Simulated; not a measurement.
# Photoemission of C(111) with Li on 50 % of the top atoms and H on the rest, part 3 of 3

Wanted: the XPS lines and the band structure of C(111) with Li on 50 % of the top atoms and H on the rest.

DFT, PBE, plane-wave PAW, default files, scalar-relativistic.

So far, gap on the k-mesh (eV): step 2 (relaxation) 0.500.

**3. Layer-resolved bands, DOS and potential (continued)**

Maxima picked by a test of local sharpness, so broad peaks and shoulders can be missing; peaks within 0.45 eV of a curve's cut are left out. Valence peaks, by row, the first 40 of 48 rows:

```
photon energy (eV)  binding energy (eV)  height (% of the maximum within 13 eV)  main shell  its share (%)
              21.2                10.34                                   35.23        C 2p          85.64
              21.2                7.642                                   64.71        C 2p          89.63
              21.2                6.192                                   89.42        C 2p           92.1
              21.2                5.042                                     100        C 2p          89.49
              21.2                3.992                                   83.56        C 2p          95.48
              21.2                3.192                                    78.8        C 2p          93.87
              21.2               0.1418                                   74.94        C 2p          89.75
              40.8                15.89                                   25.56        C 2s          47.21
              40.8                14.84                                   28.34        C 2p          48.77
              40.8                11.04                                   41.89        C 2p          68.34
              40.8                8.292                                   60.32        C 2p          76.55
              40.8                6.192                                   79.94        C 2p          86.39
              40.8                5.042                                   90.64        C 2p           83.1
              40.8                3.142                                   68.68        C 2p          89.28
              40.8               0.1418                                     100        C 2p          79.27
               250                15.94                                   104.2        C 2s           89.6
               250                14.84                                   111.4        C 2s          88.93
               250                11.14                                     100        C 2s          74.06
               250                9.242                                   67.73        C 2s          66.09
               250                8.342                                    82.5        C 2s          51.12
               250                7.692                                   84.68        C 2p          49.45
               250                6.242                                   94.13        C 2p           63.1
               250                5.092                                   94.25        C 2p          68.56
               250                4.042                                   78.51        C 2p          72.97
               250                3.142                                   67.64        C 2p          78.68
               250               0.1418                                      93        C 2p          56.22
              1487                15.94                                   121.8        C 2s          97.87
              1487                14.89                                   128.6        C 2s          97.74
              1487                11.14                                     100        C 2s          93.77
              1487                9.342                                   61.43        C 2s          91.65
              1487                8.442                                   62.81        C 2s          85.55
              1487                7.692                                   62.09        C 2s          83.14
              1487                6.242                                   56.59        C 2s          74.22
              1487                5.192                                   49.39        C 2s          67.99
              1487                4.092                                   37.89        C 2s           62.8
              1487                3.092                                   28.46        C 2s          54.46
              1487               0.1418                                   40.01        C 2s          68.64
              5415                15.94                                   125.9        C 2s          99.38
              5415                14.89                                   132.5        C 2s          99.35
              5415                11.14                                     100        C 2s          98.14
```

The planar mean, electrostatic potential oscillates, so the rows of the table below give means over windows of 1 Å about each position, cut where the curve ends. Its maxima inside the range that stand out by 2 % of the span (Å: eV): 7.4: -0.628, 9.4: -1.39, 11.4: -0.997, 13.6: 0.349. Its minima: 7.0: -1.67, 8.4: -20.3, 10.4: -20.7, 12.5: -21.4, 14.6: -2.82.

From the valence-band maximum. Table of planar mean, electrostatic potential by z; means over each step:

z (Å), planar mean, electrostatic potential (eV) and a bar from the least value:
```
        0        3.2 ##############################
        1        3.2 ##############################
        2        3.2 ##############################
        3        3.2 ##############################
        4        3.2 ##############################
        5        3.2 ##############################
        6        2.8 #############################
        7       -0.6 #######################
        8      -13.4 
        9       -9.0 ########
       10      -12.7 #
       11       -9.9 ######
       12      -11.3 ####
       13      -10.3 ######
       14       -0.9 #######################
       15       -1.2 ######################
       16        2.1 ############################
       17        3.0 ##############################
       18        3.2 ##############################
       19        3.2 ##############################
       20        3.2 ##############################
       21        3.2 ##############################
```

The intensity has structure finer than the step of the table below, so its rows give means over 1 eV, whole bins alone (the curve runs from -22.6 to 1.43 eV). Peaks (eV: height): C K -5.1: 100.0, -0.3: 34.3; C K, E along x -5.0: 99.3; C K, E along y -5.0: 98.9; C K, E along z -10.8: 45.2, -5.2: 103, -0.2: 81.7.

Shapes are the site's partial DOS without matrix elements, which overweights lines from ligand s bands. The intensity by emission energy less the core level's binding energy, zero at the valence-band maximum; means over each step; values in % of the unpolarised maximum:

```
emission energy less the core level's binding energy (eV)    C K  C K, E along x  C K, E along y  C K, E along z
                                                      -22  0.932           0.963           0.965           0.868
                                                      -21   1.90            1.93            1.94            1.83
                                                      -20   4.02            4.26            4.27            3.54
                                                      -19   6.99            7.38            7.41            6.17
                                                      -18   9.84            10.8            10.7            8.01
                                                      -17   12.8            14.0            14.0            10.5
                                                      -16   16.0            17.6            17.6            12.6
                                                      -15   17.6            20.0            20.0            12.7
                                                      -14   17.4            20.0            20.1            12.1
                                                      -13   19.2            22.2            22.1            13.4
                                                      -12   30.3            31.8            31.6            27.4
                                                      -11   39.1            36.9            36.9            43.4
                                                      -10   33.3            32.6            32.7            34.7
                                                       -9   40.3            39.3            39.8            41.6
                                                       -8   62.7            59.4            59.9            69.0
                                                       -7   71.3            68.4            68.3            77.3
                                                       -6   91.1            88.0            87.8            97.4
                                                       -5   97.5            96.8            96.6            98.9
                                                       -4   91.8            92.8            93.0            89.5
                                                       -3   79.2            79.6            80.1            77.9
                                                       -2   42.3            48.2            48.1            30.7
                                                       -1   23.6            24.6            24.5            21.8
                                                        0   25.9            8.62            8.09            60.8
```

Window up to 6.6 eV. Shell moments, by row:

```
element  shell  occupied states an atom  centre of occupied part (eV)  rms width of occupied part (eV)  centre up to the window's top (eV)  rms width up to the window's top (eV)
     Li     2s                   0.5754                        -2.082                            4.488                              0.7939                                  3.642
      H     1s                   0.8797                        -7.706                            4.026                              -3.795                                  6.667
      C     2s                    0.965                        -13.24                            4.437                              -11.01                                  7.354
      C     2p                    3.075                        -7.074                            4.314                              -5.989                                  5.408
     Li    2p*                    0.226                        -5.241                            4.018                               4.616                                  2.183
```

Shapes are the site's partial DOS without matrix elements, which overweights lines from ligand s bands. Emission peaks, by row:

```
          line  energy (eV)  height (%)
           C K       -14.79        18.1
           C K       -10.94       39.82
           C K       -7.492       68.04
           C K       -5.042         100
           C K      -0.2418        34.5
C K, E along x       -14.74       20.72
C K, E along x       -11.14       37.48
C K, E along x       -7.492       65.04
C K, E along x       -4.992       99.27
C K, E along y       -14.74       20.79
C K, E along y       -11.09       37.47
C K, E along y       -7.492       66.15
C K, E along y       -6.042       89.26
C K, E along y       -4.992       98.88
C K, E along z       -10.79        45.2
C K, E along z       -5.192       103.4
C K, E along z       -3.892       90.94
C K, E along z      -0.1418       81.74
```

Recipe: projected DOS times atomic cross section and asymmetry factor (unpolarised light, 54.7° from the beam), occupied states only, Fermi edge at 300 K, a Lorentzian width of 0.2 eV growing by 0.05 eV per eV of binding energy, and a resolution of 0.35 eV. Each atom is damped by exp[−depth/(λ cos θ)], θ = 75° from the normal, λ from the universal curve. Curves are cut 10 eV under the photon energy, above any shell that the free atom's threshold puts out of reach, or at the lower edge of the window: 11.2 eV at 21.2 eV, 22.6 eV at 40.8 eV, 22.6 eV at 250 eV, 22.6 eV at 1486.7 eV and 22.6 eV at 5414.7 eV. A star in tables and legends marks shells that hold the states left over by the projection (0.4 % of the filled ones), a stand-in for orbitals that the files don't project on. Matrix elements of the solid and inelastic losses aren't modelled, nor non-dipole terms, which matter above 3 keV.

How the area divides among the shells (%):

```
shell  21.2 eV  40.8 eV  250 eV  1486.7 eV  5414.7 eV
Li 2s      1.0      2.3     1.0        0.3        0.2
 H 1s      6.3      7.7     1.0        0.2        0.1
 C 2s      2.4     15.5    63.8       90.4       97.0
 C 2p     90.3     74.5    34.2        9.0        2.7
```

Cross sections used, in Mb an electron:

```
shell  21.2 eV  40.8 eV  250 eV  1486.7 eV  5414.7 eV
Li 2s     0.47     0.14  0.0020     1.1e-5     1.7e-7
 H 1s      1.9     0.29  0.0011     3.0e-6     3.7e-8
 C 2s     0.58     0.56   0.028     3.1e-4     6.8e-6
 C 2p      2.7     0.84  0.0047     9.8e-6     5.9e-8
```

Regions along c: top from 12.5 to 18.6 Å, middle from 9.2 to 12.5 Å, bottom from 3.0 to 9.2 Å. The top region's edge passes close to a layer, so the weights are only a guide.

States with weight above 0.08 nearest the zero at K of the zone, within the window kept, -7.7 to 5.8 eV (levels that the program groups as degenerate share a row):

```
E (eV)  weight, total  weight, top  weight, middle  weight, bottom
 -5.51           0.84         0.04            0.09            0.71
 -5.28           0.90         0.05            0.50            0.36
 -5.21           0.24         0.03            0.12            0.09
 -4.97           0.91         0.22            0.63            0.06
 -4.88           0.33         0.13            0.11            0.09
 -2.62           0.15         0.11            0.04            0.00
 -0.09           0.42         0.30            0.12            0.00
  4.96           0.16         0.14            0.01            0.00
```

States with weight above 0.08 nearest the zero at Γ of the zone, within the window kept, -7.7 to 5.8 eV (levels that the program groups as degenerate share a row):

```
E (eV)  weight, total  weight, top  weight, middle  weight, bottom
 -2.68           0.58         0.08            0.26            0.23
 -2.31           1.00         0.07            0.69            0.23
 -2.30           1.00         0.07            0.69            0.23
 -1.38           1.00         0.24            0.31            0.44
 -1.36           1.00         0.24            0.31            0.45
 -0.83           0.73         0.65            0.05            0.03
 -0.39           1.00         0.16            0.53            0.31
 -0.38           1.00         0.16            0.54            0.30
  0.50           0.85         0.50            0.24            0.10
  2.42           0.99         0.06            0.04            0.73
```

States with weight above 0.08 nearest the zero at M of the zone, within the window kept, -7.7 to 5.8 eV (levels that the program groups as degenerate share a row):

```
E (eV)  weight, total  weight, top  weight, middle  weight, bottom
 -4.58           0.50         0.12            0.15            0.23
 -4.51           0.50         0.12            0.15            0.23
 -4.11           0.50         0.05            0.22            0.23
 -3.40           0.50         0.08            0.27            0.15
 -3.33           0.50         0.08            0.28            0.14
 -3.28           0.50         0.08            0.28            0.14
 -0.21           0.50         0.33            0.16            0.01
  2.70           0.50         0.46            0.04            0.00
  4.80           0.50         0.37            0.10            0.03
  5.24           0.50         0.05            0.34            0.11
```

The largest force component on a free atom is 0.014 eV/Å, so the atoms are at rest for these settings too.

**4. Core holes**

Core levels are what XPS measures. Each chosen atom gets a core hole in a self-consistent pass of its own.

File input.yaml:

```yaml
crystal:
  lattice:
    - [5.044499777, 0.0, 0.0]
    - [2.5222498885, 4.3686649563, 0.0]
    - [0.0, 0.0, 21.7336689229]
  atoms:
    - { symbol: Li, position: [0.0947825057, -0.1895650114, 0.6720245043] }
    - { symbol: Li_h, position: [0.5947825057, -0.1895650114, 0.6720245043] }
    - { symbol: H, position: [0.0096844011, 0.4806311979, 0.6372571861] }
    - { symbol: H, position: [0.5096844011, 0.4806311979, 0.6372571861] }
    - { symbol: C_h, position: [0.000189296, -0.0003785919, 0.585302416] }
    - { symbol: C, position: [0.500189296, -0.0003785919, 0.585302416] }
    - { symbol: C, position: [-8.8655e-06, 0.5000177309, 0.5849520506] }
    - { symbol: C_h, position: [0.4999911345, 0.5000177309, 0.5849520506] }
    - { symbol: C_h, position: [0.8353963586, 0.3292072828, 0.5640364445] }
    - { symbol: C, position: [0.3353963586, 0.3292072828, 0.5640364445] }
    - { symbol: C, position: [0.8317404968, 0.8365190064, 0.5643541565] }
    - { symbol: C, position: [0.3317404968, 0.8365190064, 0.5643541565] }
    - { symbol: C, position: [0.8331604942, 0.3336790116, 0.4915962093] }
    - { symbol: C, position: [0.3331604942, 0.3336790116, 0.4915962093] }
    - { symbol: C, position: [0.8334410539, 0.8331178923, 0.4912211529] }
    - { symbol: C, position: [0.3334410539, 0.8331178923, 0.4912211529] }
    - { symbol: C_h, position: [0.1667247885, 0.166550423, 0.4682536326] }
    - { symbol: C, position: [0.6667247885, 0.166550423, 0.4682536326] }
    - { symbol: C, position: [0.1665909237, 0.6668181525, 0.4681128371] }
    - { symbol: C, position: [0.6665909237, 0.6668181525, 0.4681128371] }
    - { symbol: C, position: [0.1666666665, 0.166666667, 0.396842895] }
    - { symbol: C, position: [0.6666666665, 0.166666667, 0.396842895] }
    - { symbol: C, position: [0.1666666665, 0.666666667, 0.396842895] }
    - { symbol: C, position: [0.6666666665, 0.666666667, 0.396842895] }
    - { symbol: C, position: [0.0, 0.0, 0.373153747] }
    - { symbol: C, position: [0.5, 0.0, 0.373153747] }
    - { symbol: C, position: [0.0, 0.5, 0.373153747] }
    - { symbol: C, position: [0.5, 0.5, 0.373153747] }
    - { symbol: H, position: [0.0, 0.0, 0.322080916] }
    - { symbol: H, position: [0.5, 0.0, 0.322080916] }
    - { symbol: H, position: [0.0, 0.5, 0.322080916] }
    - { symbol: H, position: [0.5, 0.5, 0.322080916] }
kpoints:
  mp_grid: { grid: [6, 6, 1] }
scf:
  occupations: { method: fermi_dirac, width: 0.02 }
  n_extra_bands: 23
hamiltonian:
  xc: pbe
  pseudopotentials: { kind: paw }
output:
  forces: true
  write_potential: true
  volumetric_format: []
  core_levels:
    shells: { Li_h: "1s", C_h: "1s" }
    counted_from: conduction_bottom
    add_spin: false
efield:
  axis: 3
  dipole_correction: true
```

Started as:

```console
$ dft run input.yaml --threads 4 --pin off --max-ram 11264MiB --backend cpu --events-out ev --progress --plain --runs-dir out
```

Numbers of over 12 decimals in the logs are rounded to 6 here.

Log:

```text
Error: pseudopotential record <dir> output.core_levels.shells: no 1s core hole can be made of this Li record: its frozen core holds no 1s shell, nor is that a full one between the 1s and the outermost: it holds none.
Fix: name a PAW record that freezes 1s for Li under hamiltonian.pseudopotentials.paw (`Li: <path>`).
```

Elapsed: 0.07 s, on 4 threads of Arm Neoverse V2, shared host; peak memory 0.094 GiB.

The program refused the input before any cycle.

The program's message: “Error: pseudopotential record <dir> output.core_levels.shells: no 1s core hole can be made of this Li record: its frozen core holds no 1s shell, nor is that a full one between the 1s and the outermost …”

**5. Summary of results**

* ionisation potential: 3.20 eV
* electron affinity (Kohn–Sham): 2.70 eV

What this shows: The valence top of C(111) with Li on 50 % of the top atoms and H on the rest lies 3.20 eV below the vacuum and the lowest empty level 2.70 eV. That empty level sits on the upper face (59 % of its weight), so it is a surface level and no edge of the bulk's conduction band. These regions are too coarse for a count of the upper face's surface states. A full set of core levels wasn't obtained: the run with holes failed. At 21.2 eV the valence spectrum has its highest listed peaks within 10.8 eV at 0.1 eV (C 2p), 3.2 eV (C 2p), 4.0 eV (C 2p), 5.0 eV (C 2p) and 6.2 eV (C 2p). At 1486.7 eV the valence spectrum has its highest listed peaks within 22.2 eV at 7.7 eV (C 2s), 8.4 eV (C 2s), 11.1 eV (C 2s), 14.9 eV (C 2s) and 15.9 eV (C 2s). The shell named is the one with most of the intensity, cross sections included, not always the one with most states there. The slab's own atoms span 4.6 Å, so bulk bands appear as a few quantum-well levels, and states of the two faces can mix. The program warns of density or levels in the vacuum in some of these runs, so vacuum levels and energy differences can be a little off. The affinity uses the Kohn–Sham gap, which is too small, so the true affinity is lower and the true ionisation potential usually higher.

[Logs are printed without paths, hosts, clocks, repeated set-up lines and the standing remarks that a program may print on its own settings, such as how far it seeks lower states.]

[Hosts, paths, dates, database ids (printed as entryN), source tags and the programs' standing remarks are cut or masked in the printed files.]

[Maps of the electrostatic potential energy from the program leave out the sawtooth potential of an applied field or a dipole correction, so their vacuum need not be flat; work functions include it.]
